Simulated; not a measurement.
## Cs2SrCaF6 (Ca on 50 % of the Sr sites, one arrangement): spectral function in the small cell's zone

Aim: the bands of Cs2SrCaF6 (Ca on 50 % of the Sr sites, one arrangement) unfolded onto the small cell's zone, to see what the second element does to them. Spin–orbit coupling is left out of the bands unless a step names it.

Program: an electronic-structure code. Level of theory: DFT, PBE, plane-wave PAW, default files, scalar-relativistic. Results are calculated unless marked as measured.

The structure was built from a prototype and need not be the compound's stable phase.

### 1. Set-up

It takes space group P4/mmm (No. 123, tetragonal). The conventional cell has a = 6.522 Å, b = 6.522 Å, c = 4.612 Å, α = 90.00°, β = 90.00°, γ = 90.00°. Nearest to Cs lie 12 F at 3.26 Å. Nearest to Ca lie 6 F at 2.31 Å. Sr has 6 F at 2.31 Å nearest. Nearest to F lie 2 Ca at 2.31 Å and 4 Cs at 3.26 Å. F has 2 Sr at 2.31 Å and 4 Cs at 3.26 Å nearest. Nearest to F lie 1 Sr at 2.31 Å and 1 Ca at 2.31 Å and 4 Cs at 3.26 Å. It derives from CsSrF3. How the cell was made: substitutional alloy; site: Sr; solute: Ca; fraction 0.5; sites picked by the rule 'clustered', which a small cell need not show; lattice typed at the start. Farther neighbours and most contacts between anions are not listed.

### 2. Relaxation

Atoms near a foreign or missing neighbour move off the ideal sites, so they are relaxed first.

Contents of input.yaml:

```yaml
crystal:
  lattice:
    - [4.6115495225, -4.6115495225, -4.6115495225]
    - [-4.6115495225, 4.6115495225, -4.6115495225]
    - [4.6115495225, 4.6115495225, 4.6115495225]
  atoms:
    - { symbol: Cs, position: [0.5, 0.5, 0.0] }
    - { symbol: Cs, position: [0.0, 0.0, 0.0] }
    - { symbol: Cs, position: [0.0, 0.5, 0.5] }
    - { symbol: Cs, position: [0.5, 0.0, 0.5] }
    - { symbol: Ca, position: [0.5, 0.5, 0.5] }
    - { symbol: Ca, position: [0.0, 0.0, 0.5] }
    - { symbol: Sr, position: [0.0, 0.5, 0.0] }
    - { symbol: Sr, position: [0.5, 0.0, 0.0] }
    - { symbol: F, position: [0.75, 0.75, 0.5] }
    - { symbol: F, position: [0.25, 0.25, 0.5] }
    - { symbol: F, position: [0.25, 0.75, 0.0] }
    - { symbol: F, position: [0.75, 0.25, 0.0] }
    - { symbol: F, position: [0.5, 0.25, 0.25] }
    - { symbol: F, position: [0.0, 0.75, 0.25] }
    - { symbol: F, position: [0.0, 0.25, 0.75] }
    - { symbol: F, position: [0.5, 0.75, 0.75] }
    - { symbol: F, position: [0.25, 0.5, 0.25] }
    - { symbol: F, position: [0.75, 0.0, 0.25] }
    - { symbol: F, position: [0.75, 0.5, 0.75] }
    - { symbol: F, position: [0.25, 0.0, 0.75] }
kpoints:
  mp_grid: { grid: [4, 4, 4] }
scf:
  occupations: { method: fermi_dirac, width: 0.02 }
  n_extra_bands: 16
hamiltonian:
  xc: pbe
  pseudopotentials: { kind: paw }
output:
  forces: true
relax:
  f_tol: 0.04
  max_steps: 40
```

Run with:

```console
dft run input.yaml --threads 4 --pin off --max-ram 12288MiB --backend cpu --events-out ev --progress --plain --runs-dir out
```

Numbers of over 12 decimals in the logs are rounded to 6 here.

The program printed:

```text
scf.n_extra_bands = 16 over 80 filled bands (N_el = 160.0): the run solves 96 bands
Engine: dft, aarch64-unknown-linux-gnu
Pseudopotentials: kind: paw
Pseudopotential: Cs, paw, valence charge 9, recommended cutoff 420 eV (normal), Cs.paw
Pseudopotential: Ca, paw, valence charge 10, recommended cutoff 420 eV (normal), Ca.paw
Pseudopotential: Sr, paw, valence charge 10, recommended cutoff 420 eV (normal), Sr.paw
Pseudopotential: F, paw, valence charge 7, recommended cutoff 420 eV (normal), F.paw
Functional definition: PBE
  parameter kappa = 0.804
  parameter beta = 0.066725
  exchange = pbe_x(kappa = kappa, mu = beta*pi^2/3)
  correlation = pbe_c(beta = beta)
Crystal: 20 atoms, lattice volume = 392.284 Å³
Basis set: ecut = 420 eV, 7707 PW (Γ), exchange–correlation on 108×108×108 points (8 copies of the dense FFT grid, shifted against one another)
Bands: 96, of which v1, the nominal top of the filled ones, is band 80 counted from 1 (79 counted from 0)
Symmetry: 32 space group operations
Space group: P4/mmm (ITA 123), of the structure as read, at distance tolerance 7.3e-5 Å
k-points: 13 of 64
Non-local potential: Cs, projectors of the file, l = 0: 3, l = 1: 2, l = 2: 2, l = 3: 2
Non-local potential: Ca, projectors of the file, l = 0: 3, l = 1: 2, l = 2: 2
Non-local potential: Sr, projectors of the file, l = 0: 3, l = 1: 2, l = 2: 2
Non-local potential: F, projectors of the file, l = 0: 2, l = 1: 2, l = 2: 1
PAW form: soft (Blöchl's): semilocal exchange-correlation on the pseudo side does not see the compensation charge
PAW one-centre angular grid: Cs, 194 points (default); XC on 64 Gauss nodes
PAW one-centre angular grid: Ca, 110 points (default); XC on 64 Gauss nodes
PAW one-centre angular grid: Sr, 110 points (default); XC on 64 Gauss nodes
PAW one-centre angular grid: F, 110 points (default); XC on 64 Gauss nodes
Initial density: superposition of atomic densities (neutral atoms: chi_scale 0, normalization atom), corrected by the library's trained network
Initial wavefunctions: pseudopotential atomic-orbital guess
Functional: x = pbe(κ = 0.804, μ = 0.219515), c = pbe(β = 0.066725)
SCF iter   1: F=—  HF=-43140.462921 eV  |F-HF|=—  |Δ(HF+E_count)|=         —  Δρ=4.49e-4  dr2=5.83e-4  ethr=1.77e-3  ⟨swp⟩=11.5  Hψ=6792  notcnv=0  defer=2
preconditioner: auto → Resta (q_TF=auto, 2.350 Å⁻¹)  ε∞=3.1  [insulator: Δε(μ)=6.699 eV  Ē_g=16.066 eV  σ=0.020 eV  W_gap=1.00  n_scr=78 (ndim 8)  ℏωp=23.1 eV  f_vac=0.035  D(μ)=0.00/eV (n_scr^D=0)  ε∞_Penn≈3.1]
SCF iter   2: F=—  HF=-43140.474591 eV  |F-HF|=—  |Δ(HF+E_count)|=   1.17e-2  Δρ=3.39e-4  dr2=4.10e-4  ethr=3.64e-7  ⟨swp⟩=3.4  Hψ=3592  notcnv=0  defer=34
SCF iter   3: F=—  HF=-43140.474917 eV  |F-HF|=—  |Δ(HF+E_count)|=   3.26e-4  Δρ=1.38e-4  dr2=1.26e-4  ethr=2.56e-7  ⟨swp⟩=2.0  Hψ=2056  notcnv=0  defer=34
iter 4 did not close the SCF: its close was put off for the readings that it lacked (scf_convergence_deferred on its scf_iter line)
SCF iter   4: F=-43140.475025 eV  HF=-43140.475015 eV  |F-HF|=1.01e-5  |Δ(HF+E_count)|=   9.84e-5  Δρ=7.15e-5  dr2=1.81e-5  ethr=7.90e-8  ⟨swp⟩=2.0  Hψ=1749  notcnv=0  defer=34
iter 5 did not close the SCF: its close was put off for the readings that it lacked (scf_convergence_deferred on its scf_iter line)
SCF iter   5: F=-43140.475029 eV  HF=-43140.475030 eV  |F-HF|=1.07e-6  |Δ(HF+E_count)|=   1.49e-5  Δρ=2.86e-5  dr2=3.05e-6  ethr=1.13e-8  ⟨swp⟩=2.0  Hψ=2052  notcnv=0  defer=34
SCF iter   6: F=-43140.475029 eV  HF=-43140.475031 eV  |F-HF|=1.37e-6  |Δ(HF+E_count)|=   3.59e-7  Δρ=2.44e-5  dr2=1.73e-6  ethr=1.91e-9  ⟨swp⟩=2.0  Hψ=3623  notcnv=0
SCF 1 converged in 6 iterations: F = -43140.475029 eV  dr2 = 1.73e-6
  greatest PAW one-centre occupation: 0.995 electrons in one spin orbital (limit 2), on the Ca atom at site 5 (counted from 0), in its partial waves of l = 0
relax step   1: F+E_penalty+E_count = -43140.47502927 eV  Δ(F+E_penalty+E_count) = +0.000e0 eV  max|allowed force component| = 1.001e0 eV/Å  Δτ_max = 0.0000 Å  (6 SCF iters, dr2 threshold 4.00e-5 eV, accepted)
Initial density: handed on by an earlier stage of this run
Initial wavefunctions: those handed on with the density
iter 1 solved again at ethr=7.60e-5 eV; its pass at ethr=3.10e-3 eV (dr2=1.22e-1 eV) is discarded
SCF iter   1: F=—  HF=-43140.803708 eV  |F-HF|=—  |Δ(HF+E_count)|=         —  Δρ=9.01e-3  dr2=1.24e-1  ethr=7.60e-5  ⟨swp⟩=2.6  Hψ=4592  notcnv=0  defer=115
preconditioner: auto → Resta (q_TF=auto, 2.350 Å⁻¹)  ε∞=3.1  [insulator: Δε(μ)=6.777 eV  Ē_g=16.127 eV  σ=0.020 eV  W_gap=1.00  n_scr=78 (ndim 8)  ℏωp=23.1 eV  f_vac=0.036  D(μ)=0.00/eV (n_scr^D=0)  ε∞_Penn≈3.1]
SCF iter   2: F=—  HF=-43140.767085 eV  |F-HF|=—  |Δ(HF+E_count)|=   3.66e-2  Δρ=4.23e-3  dr2=2.55e-2  ethr=7.60e-5  ⟨swp⟩=2.4  Hψ=1675  notcnv=0  defer=115
SCF iter   3: F=—  HF=-43140.760423 eV  |F-HF|=—  |Δ(HF+E_count)|=   6.66e-3  Δρ=1.16e-3  dr2=2.54e-3  ethr=1.60e-5  ⟨swp⟩=2.8  Hψ=2265  notcnv=0  defer=122
SCF iter   4: F=—  HF=-43140.759881 eV  |F-HF|=—  |Δ(HF+E_count)|=   5.42e-4  Δρ=4.21e-4  dr2=3.62e-4  ethr=1.58e-6  ⟨swp⟩=2.0  Hψ=2149  notcnv=0  defer=122
SCF iter   5: F=-43140.759781 eV  HF=-43140.759797 eV  |F-HF|=1.58e-5  |Δ(HF+E_count)|=   8.44e-5  Δρ=7.75e-5  dr2=2.76e-5  ethr=3.92e-8  ⟨swp⟩=3.0  Hψ=4916  notcnv=0
SCF 2 converged in 5 iterations: F = -43140.759781 eV  dr2 = 2.76e-5
relax step   2: F+E_penalty+E_count = -43140.75978119 eV  Δ(F+E_penalty+E_count) = -2.848e-1 eV  max|allowed force component| = 2.084e-1 eV/Å  Δτ_max = 0.0902 Å  (5 SCF iters, dr2 threshold 6.27e-5 eV, accepted)
SCF iter   1: F=—  HF=-43140.774266 eV  |F-HF|=—  |Δ(HF+E_count)|=         —  Δρ=1.47e-3  dr2=3.24e-3  ethr=2.12e-5  ⟨swp⟩=4.4  Hψ=2746  notcnv=0  defer=120
preconditioner: auto → Resta (q_TF=auto, 2.350 Å⁻¹)  ε∞=3.1  [insulator: Δε(μ)=6.791 eV  Ē_g=16.142 eV  σ=0.020 eV  W_gap=1.00  n_scr=78 (ndim 8)  ℏωp=23.1 eV  f_vac=0.037  D(μ)=0.00/eV (n_scr^D=0)  ε∞_Penn≈3.1]
SCF iter   2: F=—  HF=-43140.773332 eV  |F-HF|=—  |Δ(HF+E_count)|=   9.34e-4  Δρ=6.89e-4  dr2=6.24e-4  ethr=2.02e-6  ⟨swp⟩=2.0  Hψ=1848  notcnv=0  defer=120
SCF iter   3: F=—  HF=-43140.772761 eV  |F-HF|=—  |Δ(HF+E_count)|=   5.72e-4  Δρ=1.02e-4  dr2=1.26e-5  ethr=3.90e-7  ⟨swp⟩=2.0  Hψ=2069  notcnv=0  defer=120
SCF iter   4: F=-43140.772758 eV  HF=-43140.772759 eV  |F-HF|=9.83e-7  |Δ(HF+E_count)|=   1.19e-6  Δρ=2.14e-5  dr2=1.23e-6  ethr=1.70e-9  ⟨swp⟩=5.0  Hψ=4659  notcnv=0
SCF 3 converged in 4 iterations: F = -43140.772758 eV  dr2 = 1.23e-6
relax step   3: F+E_penalty+E_count = -43140.77275843 eV  Δ(F+E_penalty+E_count) = -1.298e-2 eV  max|allowed force component| = 8.994e-3 eV/Å  Δτ_max = 0.0149 Å  (4 SCF iters, dr2 threshold 2.71e-6 eV, accepted)
iter 1 solved again at ethr=8.05e-10 eV; its pass at ethr=3.10e-3 eV (dr2=1.29e-6 eV) is discarded
SCF iter   1: F=—  HF=-43140.773020 eV  |F-HF|=—  |Δ(HF+E_count)|=         —  Δρ=2.19e-5  dr2=1.29e-6  ethr=8.05e-10  ⟨swp⟩=1.0  Hψ=3009  notcnv=0  defer=120
preconditioner: auto → Resta (q_TF=auto, 2.350 Å⁻¹)  ε∞=3.1  [insulator: Δε(μ)=6.794 eV  Ē_g=16.141 eV  σ=0.020 eV  W_gap=1.00  n_scr=78 (ndim 8)  ℏωp=23.1 eV  f_vac=0.037  D(μ)=0.00/eV (n_scr^D=0)  ε∞_Penn≈3.1]
SCF iter   2: F=—  HF=-43140.772759 eV  |F-HF|=—  |Δ(HF+E_count)|=   2.61e-4  Δρ=6.69e-6  dr2=2.04e-7  ethr=8.05e-10  ⟨swp⟩=2.0  Hψ=2116  notcnv=0  defer=120
SCF iter   3: F=-43140.772759 eV  HF=-43140.772759 eV  |F-HF|=2.89e-8  |Δ(HF+E_count)|=   2.68e-8  Δρ=3.05e-6  dr2=7.24e-8  ethr=6.25e-11  ⟨swp⟩=4.0  Hψ=4004  notcnv=0
SCF 4 converged in 3 iterations: F = -43140.772759 eV  dr2 = 7.24e-8
relax step   4: F+E_penalty+E_count = -43140.77275909 eV  Δ(F+E_penalty+E_count) = -6.551e-7 eV  max|allowed force component| = 8.971e-3 eV/Å  Δτ_max = 0.0000 Å  (3 SCF iters, accepted)
SCF converged after 3 iterations
Free energy (F): -43140.772759 eV
Harris-Foulkes:  -43140.772759 eV  (|F-HF|=2.89e-8)
Internal energy: -43140.772759 eV  (E = F + TS)
E sigma→0 (E₀):  -43140.772759 eV
Fermi energy:    6.079842 eV
--- Per-component energies (eV) ---
  E_band       = -934.395582
  E_kinetic    = 4116.346185
  E_local      = -11568.956080  (includes V_loc(G=0)·N_el)
  E_nonlocal   = 1533.524740
  E_hartree    = 4245.641076
  E_xc         = -2292.675741
  E_vxc        = -2421.001278  (∫ρ·V_xc dr)
  E_paw        = -29778.853816  (= ΣΔE_a)
  E_vpaw       = -1085.617849  (= ΣTr[D̂ρ^β])
  E_aug_tail   = 0.024827  (compensation charges beyond the density's cutoff)
  E_ewald      = -9395.823950
  E_smearing   = -0.000000  (= −TS)
  E_closure    = 0.000000  (closes the sum)
  Σ components = -43140.772759   (vs F -43140.772759, Δ=0.00e0)
--- Forces (eV/Å), atoms counted from 1 ---
  atom   1  Cs     0.00000000     0.00000000     0.00000000
  atom   2  Cs     0.00000000     0.00000000     0.00000000
  atom   3  Cs     0.00000000    -0.00000000     0.00000000
  atom   4  Cs     0.00000000    -0.00000000    -0.00000000
  atom   5  Ca     0.00000000    -0.00000000    -0.00000000
  atom   6  Ca     0.00000000     0.00000000     0.00000000
  atom   7  Sr     0.00000000    -0.00000000     0.00000000
  atom   8  Sr     0.00000000    -0.00000000    -0.00000000
  atom   9  F      0.00000000    -0.00000000     0.00000000
  atom  10  F      0.00000000    -0.00000000     0.00000000
  atom  11  F     -0.00000000     0.00000000     0.00000000
  atom  12  F     -0.00000000     0.00000000     0.00000000
  atom  13  F      0.00000000    -0.00897095    -0.00000000
  atom  14  F      0.00000000    -0.00897095    -0.00000000
  atom  15  F      0.00000000     0.00897095     0.00000000
  atom  16  F     -0.00000000     0.00897095     0.00000000
  atom  17  F     -0.00897095     0.00000000    -0.00000000
  atom  18  F     -0.00897095    -0.00000000    -0.00000000
  atom  19  F      0.00897095     0.00000000     0.00000000
  atom  20  F      0.00897095     0.00000000     0.00000000
  max |Σ_I F_I| component: 1.73e-18 eV/Å
--- Relaxed structure (4 steps of the walk, 4 accepted, 0 SCFs on fresh bases) ---
  F+E_penalty+E_count = -43140.77275909 eV   max|allowed force component| = 8.971e-3 eV/Å
  atoms:
    - { symbol: Cs, position: [0.5, 0.5, -4.796158907280658e-19] }
    - { symbol: Cs, position: [-3.1033969400051385e-19, -1.6927619672755186e-19, -4.796158907280658e-19] }
    - { symbol: Cs, position: [-3.1033969400051385e-19, 0.5, 0.5] }
    - { symbol: Cs, position: [0.5, -1.6927619672755434e-19, 0.5] }
    - { symbol: Ca, position: [0.5, 0.5, 0.5] }
    - { symbol: Ca, position: [0.0, 0.0, 0.5] }
    - { symbol: Sr, position: [0.0, 0.5, 0.0] }
    - { symbol: Sr, position: [0.5, 0.0, 0.0] }
    - { symbol: F, position: [0.750000, 0.750000, 0.5] }
    - { symbol: F, position: [0.25, 0.25, 0.5] }
    - { symbol: F, position: [0.250000, 0.75, 0.0] }
    - { symbol: F, position: [0.75, 0.250000, 0.0] }
    - { symbol: F, position: [0.5, 0.258164, 0.258164] }
    - { symbol: F, position: [0.0, 0.758164, 0.258164] }
    - { symbol: F, position: [0.0, 0.241836, 0.741836] }
    - { symbol: F, position: [0.5, 0.741836, 0.741836] }
    - { symbol: F, position: [0.258164, 0.5, 0.258164] }
    - { symbol: F, position: [0.758164, 0.0, 0.258164] }
    - { symbol: F, position: [0.741836, 0.5, 0.741836] }
    - { symbol: F, position: [0.241836, 0.0, 0.741836] }
```

The job ended after 27 s (4 threads of Arm Neoverse V1, shared host; peak memory 1.3 GiB; 1.7 min of CPU time).

The steps of the relaxation:

| step | energy less that of the first step (eV) | largest force component (eV/Å) |
| --- | --- | --- |
| 1 | 0.0000 | 1.0012 |
| 2 | -0.2848 | 0.2084 |
| 3 | -0.2977 | 0.0090 |
| 4 | -0.2977 | 0.0090 |

Forces are held to the 32 operations that the run works with; a distortion that breaks them can't arise in this run.

The atoms that moved most (Å):

| atom | dx | dy | dz | length |
| --- | --- | --- | --- | --- |
| F13 | 0.000 | 0.075 | 0.000 | 0.075 |
| F17 | 0.075 | 0.000 | 0.000 | 0.075 |
| F20 | -0.075 | 0.000 | 0.000 | 0.075 |
| F15 | 0.000 | -0.075 | 0.000 | 0.075 |
| F14 | 0.000 | 0.075 | 0.000 | 0.075 |
| F18 | 0.075 | 0.000 | 0.000 | 0.075 |
| F19 | -0.075 | 0.000 | 0.000 | 0.075 |
| F16 | 0.000 | -0.075 | 0.000 | 0.075 |

This step gave:

- free energy: -43140.7728 eV
- Fermi energy: 6.080 eV
- gap by band count: 6.794 eV
- symmetry operations: 32

The relaxation ends 15 meV an atom lower, with a largest force component of 0.0090 eV/Å.

(Part 1 of 3 ends here.)

[Logs are printed without paths, hosts, clocks, repeated set-up lines and the standing remarks that a program may print on its own settings, such as how far it seeks lower states.]

[Hosts, paths, dates, database ids (printed as entryN), source tags and the programs' standing remarks are cut or masked in the printed files.]

[Maps of the electrostatic potential energy from the program leave out the sawtooth potential of an applied field or a dipole correction, so their vacuum need not be flat; work functions include it.]
